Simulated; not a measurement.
# CsI (model cell, started as zinc blende): from the cell to its phonons, part 2 of 3

Aim: the vibrations of CsI (model cell, started as zinc blende), their spectra, and whether the structure is stable.

DFT PBEsol, scalar-relativistic, plane waves, norm-conserving pseudopotentials.

So far: Set-up; Bringing the structure to rest. The relaxed cell has a = 8.541 Å (conventional setting).

The structure was built from a prototype and need not be the compound's stable phase.

**3. Relaxing to small forces for the phonons**

Phonons need a cell at rest on their own settings, so the relaxation is repeated with tight tolerances on forces and stress on the k mesh and occupations of the first response run.

input.yaml

```yaml
crystal:
  lattice:
    - [0.0, 4.2703026678, 4.2703026678]
    - [4.2703026678, 0.0, 4.2703026678]
    - [4.2703026678, 4.2703026678, 0.0]
  atoms:
    - { symbol: Cs, position: [0.0, 0.0, 0.0] }
    - { symbol: I, position: [0.25, 0.25, 0.25] }
kpoints:
  mp_grid: { grid: [4, 4, 4] }
hamiltonian:
  xc: pbesol
  pseudopotentials: { kind: nc }
scf:
  occupations: { method: fixed }
output:
  forces: true
  stress: true
  eigenvalues: true
  write_density: true
  write_potential: true
  elf: true
  volumetric_format: npy
relax:
  adjacent_minimum: "off"
  f_tol: 0.001
  max_steps: 60
  cell: { stress_tol: 0.01 }
```

The run is started by

```
dft run input.yaml --threads 4 --pin off --max-ram 7168MiB --backend cpu --events-out ev --progress --plain --runs-dir out
```

Numbers of over 12 decimals in the logs are rounded to 6 here.

The log of the run:

```text
[...]
Crystal: 2 atoms, lattice volume = 155.742 Å³
Basis set: ecut = 952.398519 eV, 10417 PW (Γ), exchange–correlation on 128×128×128 points (8 copies of the dense FFT grid, shifted against one another)
Bands: 12, of which v1, the nominal top of the filled ones, is band 8 counted from 1 (7 counted from 0)
Symmetry: 24 space group operations
[...]
k-point 7: bands = [... 4 lower, -7.2525, -0.8756, -0.7168, -0.5878, 4.5578, 4.9952, 6.3718, 6.5602]
--- Relaxed structure (3 steps of the walk, 3 accepted, 1 SCFs on fresh bases) ---
[...]
cell:  # Å, volume = 156.3636 Å³
    - [0, 4.275976, 4.275976]
    - [4.275976, 0, 4.275976]
    - [4.275976, 4.275976, 0]
  atoms:
    - { symbol: Cs, position: [0, 0, 0] }
    - { symbol: I, position: [0.25, 0.25, 0.25] }
[key lines of the parts left out:]
SCF converged after 4 iterations
Free energy (F): -991.261465 eV
Fermi energy:    -0.587807 eV
P = ⅓ Tr σ = 0.0005 GPa (0.005 kbar)
```

The job ended after 9.9 s (4 threads of Intel Xeon Platinum 8488C (Sapphire Rapids), shared host; peak memory 0.7 GiB).

The steps of the relaxation:

| step | energy less that of the first step (eV) | largest force component (eV/Å) | pressure (GPa) | volume (Å³) |
| --- | --- | --- | --- | --- |
| 1 | 0.0000 | 0.0000 | 0.03 | 155.74 |
| 2 | 0.0000 | 0.0000 | 0.02 | 155.93 |
| 3 | 0.0000 | 0.0000 | 0.00 | 156.36 |
| 4* | 0.0000 | 0.0000 | 0.00 | 156.36 |

Relaxation steps marked * repeat the geometry before them on a plane-wave basis chosen anew for their cell, so energy and pressure can jump there.

The run keeps the 24 symmetry operations that it works with, so distortions that break them were not tested.

| conventional cell, symmetrised | before | after | change |
| --- | --- | --- | --- |
| a (Å) | 8.541 | 8.552 | +0.1 % |
| b (Å) | 8.541 | 8.552 | +0.1 % |
| c (Å) | 8.541 | 8.552 | +0.1 % |
| volume (Å³/atom) | 77.87 | 78.18 | +0.4 % |

Final coordinates:

```
Cs I
1.0
     0.00000    4.27598    4.27598
     4.27598    0.00000    4.27598
     4.27598    4.27598    0.00000
Cs I
1 1
Direct
  0.00000 0.00000 0.00000
  0.25000 0.25000 0.25000
```

This step gave:

| Property | Result |
| --- | --- |
| pressure | 4.80e-4 GPa |
| gap on the k-mesh | 3.839 eV |
| volume per atom | 78.18 Å³ |
| direct gap on mesh | 4.011 eV |

Valence density in the ac plane of a cell with a along [110], b along [-110] and c along [001] of the cube at fractional y = 0.000, with atoms of Cs and I within 0.2 Å of it. It is the smooth field of the valence electrons, not physical close to the nuclei.

Ten even steps from '0' (0.0 e/Å³) to '9' (1.1 e/Å³), each cell a mean:
```
2793100000000269427931000000002694
9962000111100148999620001111001489
7521012333210014675210123332100146
2110124555531001221101245555310012
0000135534642000000001355346420000
0000136301552000000001363015520000
0000135312552000000001353125520000
0000125555531000000001255555310000
0000012455320000000000124553200000
0000001222100000000000012221000000
0000000000000000000000000000000000
0000000000000000000000000000000000
0000000000000000000000000000000000
0000000000000000000000000000000000
0000000000000000000000000000000000
0000000000000000000000000000000000
0000000000000000000000000000000000
0000000000000000000000000000000000
0000000000000000000000000000000000
1000000000000000010000000000000000
4310000000000012343100000000000123
9841000000000026998410000000000269
6983000000000159769830000000001597
0694100000000279206941000000002792
```
Columns run along a (12.1 Å), rows up along c (8.6 Å), edges of the conventional cell, whose origin can differ from the input's. Atoms in or near the plane, at fractional coordinates: Cs at (0.50, 0.00), Cs at (0.00, 0.00), I at (0.75, 0.75), I at (0.25, 0.75).

Electrostatic potential energy in the ac plane of a cell with a along [110], b along [-110] and c along [001] of the cube at fractional y = 0.000, with atoms of Cs and I within 0.2 Å of it. With pseudopotentials it is smooth inside the atoms' cores, unlike the true potential.

Ten even steps from '0' (-86 eV) to '9' (6 eV), each cell a mean:
```
0058999999999973000589999999999730
2479999999999986324799999999999863
7889999989999998778899999899999987
9999998766899999999999987668999999
9999997312589999999999973125899999
9999986100379999999999861003799999
9999996200489999999999962004899999
9999998534789999999999985347899999
9999999878899999999999998788999999
9999999999999999999999999999999999
9999999999999999999999999999999999
9999999999999999999999999999999999
9999999999999999999999999999999999
9999999999999999999999999999999999
9999999999999999999999999999999999
9999999999999999999999999999999999
9999999999999999999999999999999999
9999999999999999999999999999999999
9999999999999999999999999999999999
9999999999999999999999999999999999
8899999999999999888999999999999998
5689999999999987556899999999999875
0268999999999984102689999999999841
0058999999999972000589999999999720
```
Columns run along a (12.1 Å; values clipped at the 3rd and 97th percentile), rows up along c (8.6 Å), edges of the conventional cell, whose origin can differ from the input's. Atoms in or near the plane, at fractional coordinates: Cs at (0.50, 0.00), Cs at (0.00, 0.00), I at (0.75, 0.75), I at (0.25, 0.75).

ELF in the ac plane of a cell with a along [110], b along [-110] and c along [001] of the cube at fractional y = 0.000, with atoms of Cs and I within 0.2 Å of it. It is the smooth field of the valence electrons, not physical close to the nuclei.

Ten even steps from '0' (0.00) to '9' (0.89), each cell a mean:
```
1698302566311698316983025663116983
7996115888731389879961158887313898
9972158999972158999721589999721589
8631389999996114786313899999961147
3102699735898401231026997358984012
0004899301799620000048993017996200
0015899412799730000158994127997300
0026899867998741000268998679987410
0025789999998630000257899999986300
0013578999886420000135789998864200
0001356787764210000013567877642100
0000124555432000000001245554320000
0000001222110000000000012221100000
0000000000000000000000000000000000
0000000000000000000000000000000000
0000000000000000000000000000000000
0000000000000000000000000000000000
0000000000000000000000000000000000
1000000000000000110000000000000001
5531000000000124555310000000001245
9875200000001468998752000000014689
9998400000002699999984000000026999
4899510010003799648995100100037996
0499500132002798104995001320027981
```
Columns run along a (12.1 Å), rows up along c (8.6 Å), edges of the conventional cell, whose origin can differ from the input's. Atoms in or near the plane, at fractional coordinates: Cs at (0.50, 0.00), Cs at (0.00, 0.00), I at (0.75, 0.75), I at (0.25, 0.75).

The forces vanish by symmetry and the pressure is 0.000 GPa, within the tolerances set. The cell now holds 78.18 Å³/atom.

**4. Modes at Γ**

The zone centre comes first: it holds the modes that light can see, as far as symmetry allows. The response to a homogeneous field gives the Born charges and the dielectric tensor, and its change with displacement the Raman tensors.

input.yaml, the sections that differ from step 3:

```yaml
crystal:
  lattice:
    - [0.0, 4.2759756431, 4.2759756431]
    - [4.2759756431, 0.0, 4.2759756431]
    - [4.2759756431, 4.2759756431, 0.0]
  atoms:
    - { symbol: Cs, position: [0.0, 0.0, 0.0] }
    - { symbol: I, position: [0.25, 0.25, 0.25] }
output:
  eigenvalues: true
phonons:
  method: dfpt
  dielectric: true
  rigid_motions: translations
  raman: true
# kpoints, hamiltonian, scf: as in step 3
# relax: removed
```

The log of the run:

```text
[...]
Crystal: 2 atoms, lattice volume = 156.364 Å³
Basis set: ecut = 952.398519 eV, 10417 PW (Γ), exchange–correlation on 128×128×128 points (8 copies of the dense FFT grid, shifted against one another)
Bands: 12, of which v1, the nominal top of the filled ones, is band 8 counted from 1 (7 counted from 0)
Symmetry: 24 space group operations
k-points: 18 of 64 (irreducible under 4 space group operations, time reversal used)
[...]
SCF iter   1: F=—  HF=-991.560698 eV  |F-HF|=—  |Δ(HF+E_count)|=         —  Δρ=1.41e-2  dr2=8.19e-1  ethr=3.10e-3  ⟨swp⟩=5.3  Hψ=1281  notcnv=0  defer=8
[...]
SCF iter   8: F=-991.261465 eV  HF=-991.261465 eV  |F-HF|=2.94e-11  |Δ(HF+E_count)|=   1.90e-9  Δρ=7.87e-8  dr2=9.23e-12  ethr=1.00e-12  ⟨swp⟩=14.8  Hψ=2184  notcnv=0
SCF 1 converged in 8 iterations: F = -991.261465 eV  dr2 = 9.23e-12
NSCF: frozen V_eff on 1 k-points
DFPT response loops at Γ: preconditioner auto → none (the input reference at scf.mixing.eps_inf says where Resta's filter doesn't serve); β = 0.50; Broyden in place of MSR1
── the response to a field inside a basis, on 4×4×4 k-points: an SCF that follows is theirs, and a resumed run solves both again ──
Bands: 9, of which v1, the nominal top of the filled ones, is band 8 counted from 1 (7 counted from 0)
k-points: 10 of 64 (irreducible under 6 space group operations, time reversal used)
[...]
Eigensolver: Dense (10 Hₖ)
SCF iter   1: F=—  HF=-991.259821 eV  |F-HF|=—  |Δ(HF+E_count)|=         —  Δρ=2.90e-5  dr2=1.68e-7  ethr=1.00e-1
[...]
SCF iter   4: F=-991.259822 eV  HF=-991.259822 eV  |F-HF|=1.24e-11  |Δ(HF+E_count)|=  1.61e-11  Δρ=9.87e-8  dr2=1.40e-11  ethr=1.27e-12
SCF 1 converged in 4 iterations: F = -991.259822 eV  dr2 = 1.40e-11
[...]
SCF converged after 8 iterations
Free energy (F): -991.261465 eV
[...]
Internal energy: -991.261465 eV  (E = F + TS)
E sigma→0 (E₀):  -991.261465 eV
Fermi energy:    -0.587808 eV
[...]
--- Band table (eV; the first three rows and the last of 18) ---
  k-point 0: bands = [... 4 lower, -7.3809, -0.7595, -0.7595, -0.7595, 3.2517, 5.8050, 5.8050, 6.8651]
  k-point 1: bands = [... 4 lower, -7.3508, -0.8239, -0.7203, -0.7203, 3.9443, 5.6072, 5.6072, 6.4194]
  k-point 2: bands = [... 4 lower, -7.3228, -0.8523, -0.6823, -0.6823, 4.9844, 5.1189, 5.7467, 5.7467]
  k-point 17: bands = [... 4 lower, -7.2525, -0.8756, -0.7168, -0.5878, 4.5578, 4.9952, 6.3718, 6.5602]
--- Phonons (Γ-DFPT): 2 representative perturbations + reference, on 18 of 64 k-points (Σ response iterations 6) ---
  k mesh reduced under 4 symmetry operations, with k and −k counted as one. Each operation leaves every solved perturbation unchanged. A smaller set is not considered because the run solves the response to a homogeneous field
  ASR residual: 7.765e-5 → 0.000e0 eV/Å²; symmetrization residual: 1.265e-5 eV/Å²
  ASR residual per site (eV/Å²): 3.08e-5 7.77e-5
  Γ frequencies (cm⁻¹): 0.00 0.00 0.00 65.89 65.89 65.89
  ε∞ (high-frequency dielectric tensor):
        2.199415    -0.000000     0.000000
       -0.000000     2.199415     0.000000
        0.000000     0.000000     2.199415
  ε⁰ (static dielectric tensor: ions relaxed, cell fixed):
        3.543220    -0.000000    -0.000000
       -0.000000     3.543220     0.000000
       -0.000000     0.000000     3.543220
  ε⁰ − ε∞ (ionic part):
        1.343805    -0.000000    -0.000000
       -0.000000     1.343805     0.000000
       -0.000000     0.000000     1.343805
  softest optical mode at Γ: 65.89 cm⁻¹; the repairs (sum rule, projections) moved no ω² at Γ by more than (0.57 cm⁻¹)²
  Born effective charges Z* (e; rows j = field, columns β = displacement):
    site 0:
         1.09706    0.00000   -0.00000
        -0.00000    1.09706    0.00000
         0.00000    0.00000    1.09706
    site 1:
        -1.09706   -0.00000    0.00000
         0.00000   -1.09706   -0.00000
        -0.00000   -0.00000   -1.09706
  Z* charge neutrality: 5.090e-4 e pre-enforcement
  solved inside a basis spanned on kpoints, on 4×4×4 k-points: ε∞ is read to err by 4.0e-3, Z* by 9.8e-3 e (field_mesh: kpoints solves on kpoints); Z* is corrected for what the basis lacks
  Raman tensors (in the event stream and the table raman_tensors.tsv): an entry may err by 2.9e-3 Å², one of the second-order susceptibility by 6.5e-3 pm/V (basis, points and sum rule); their sum over the sites missed zero by 9.216e-5 Å² ahead of its enforcement
  optical modes at Γ without the LO–TO term, one row a degenerate level:
      ω (cm⁻¹)  modes    IR ((D/Å)²/amu)  static Raman (Å⁴/amu)  depolarisation
         65.89      3             1.2832                 9.3107           0.750
  optical modes at Γ + LO–TO along q̂ = [1.0000, 0.0000, 0.0000]:
      ω (cm⁻¹)  modes    IR ((D/Å)²/amu)  static Raman (Å⁴/amu)  depolarisation
         65.89      2             0.8554                 6.2071           0.750
         83.63      1             0.4277                 1.4062           0.750
  optical modes at Γ + LO–TO along q̂ = [0.0000, 1.0000, 0.0000]:
      ω (cm⁻¹)  modes    IR ((D/Å)²/amu)  static Raman (Å⁴/amu)  depolarisation
         65.89      2             0.8554                 6.2071           0.750
         83.63      1             0.4277                 1.4062           0.750
  optical modes at Γ + LO–TO along q̂ = [0.0000, 0.0000, 1.0000]:
      ω (cm⁻¹)  modes    IR ((D/Å)²/amu)  static Raman (Å⁴/amu)  depolarisation
         65.89      2             0.8554                 6.2071           0.750
         83.63      1             0.4277                 1.4062           0.750
```

It took 1.8 min on 4 threads; peak memory 1.8 GiB; 6.3 min of CPU time.

The column dr2 measures how far the density is from self-consistency, as an energy; F and HF (Harris–Foulkes) agree once it is small.

Numbers from this step:

| Property | Result |
| --- | --- |
| sum-rule residual before enforcement | 7.77e-5 eV/Å² |
| miss of the charge sum rule | 5.09e-4 e |
| estimated error of the dielectric tensor | 0.004030 |
| estimated error of the Born charges | 0.009777 e |
| point group | -43m |
| highest optical mode at the zone centre (no LO-TO term) | 65.89 cm⁻¹ |
| lowest optical zone-centre mode | 65.89 cm⁻¹ |
| mean high-frequency dielectric constant | 2.199 |
| largest Born charge (third of the trace) | 1.097 e |
| mean static dielectric constant | 3.543 |
| top of the zone-centre spectrum with the field | 83.63 cm⁻¹ |

Without the LO-TO term. Patterns of degenerate modes are one choice out of their space. Modes at Γ, with each element's share of the kinetic energy:

| mode | frequency (cm⁻¹) | symmetry | Cs % | I % |
| --- | --- | --- | --- | --- |
| 1 | 0.0 | acoustic | 51 | 49 |
| 2 | 0.0 | acoustic | 51 | 49 |
| 3 | 0.0 | acoustic | 51 | 49 |
| 4 | 65.9 | T2 | 49 | 51 |
| 5 | 65.9 | T2 | 49 | 51 |
| 6 | 65.9 | T2 | 49 | 51 |

Displacements in mode 6 (65.9 cm⁻¹), the largest set to 1:
```
Cs1  0.00  0.09 -0.95
I2   0.00 -0.09  1.00
```

Optical modes at the zone centre, without and with the macroscopic field of the longitudinal modes; each column is sorted by frequency, so a row need not hold one and the same mode. Modes with and without the field, by row:

| rank among optical modes | no field (cm⁻¹) | q along (1, 0, 0) (cm⁻¹) |
| --- | --- | --- |
| 1 | 65.9 | 65.9 |
| 2 | 65.9 | 65.9 |
| 3 | 65.9 | 83.6 |

Born charge (rows field, columns displacement) (e), principal values of the symmetric part by kind of site:

| atom | atoms with these values | low | middle | high | mean |
| --- | --- | --- | --- | --- | --- |
| Cs1 | 1 | 1.10 | 1.10 | 1.10 | 1.10 |
| I2 | 1 | -1.10 | -1.10 | -1.10 | -1.10 |

In full for Cs1:

```
1.10 0.00 0.00
0.00 1.10 0.00
0.00 0.00 1.10
```

High-frequency dielectric tensor:

```
2.20 0.00 0.00
0.00 2.20 0.00
0.00 0.00 2.20
```

Static dielectric tensor (ions relaxed, fixed cell):

```
3.54 0.00 0.00
0.00 3.54 0.00
0.00 0.00 3.54
```

Transverse modes. Lines of the infrared spectrum (strongest = 100):

| position (cm⁻¹) | label | relative intensity |
| --- | --- | --- |
| 66 | T2 | 100 |

Activity x (w_L - w)^4 (n + 1)/w, 532 nm, 300 K; modes without the macroscopic field alone. Raman lines, with heights relative to the strongest:

| position (cm⁻¹) | label | relative intensity |
| --- | --- | --- |
| 66 | T2 | 100 |

Static second-order susceptibility (pm/V), twice the coefficient d of second-harmonic generation. Second order susceptibility, by row:

| field along | xx | yy | zz | yz | xz | xy |
| --- | --- | --- | --- | --- | --- | --- |
| x | 0 | 0 | 0 | 7.05 | 0 | 0 |
| y | 0 | 0 | 0 | 0 | 7.05 | 0 |
| z | 0 | 0 | 0 | 0 | 0 | 7.05 |

Before it was imposed, the acoustic sum rule was missed by 7.8e-5 eV/Å² and the charge sum rule by 5.1e-4 e. Small misses are needed for a sound result but don't prove that mesh and cutoff are converged. The lowest optical mode is real, 65.9 cm⁻¹.

(Part 2 of 3 ends here.)

[Logs are printed without paths, hosts, clocks, repeated set-up lines and the standing remarks that a program may print on its own settings, such as how far it seeks lower states.]

[Hosts, paths, dates, database ids (printed as entryN), source tags and the programs' standing remarks are cut or masked in the printed files.]
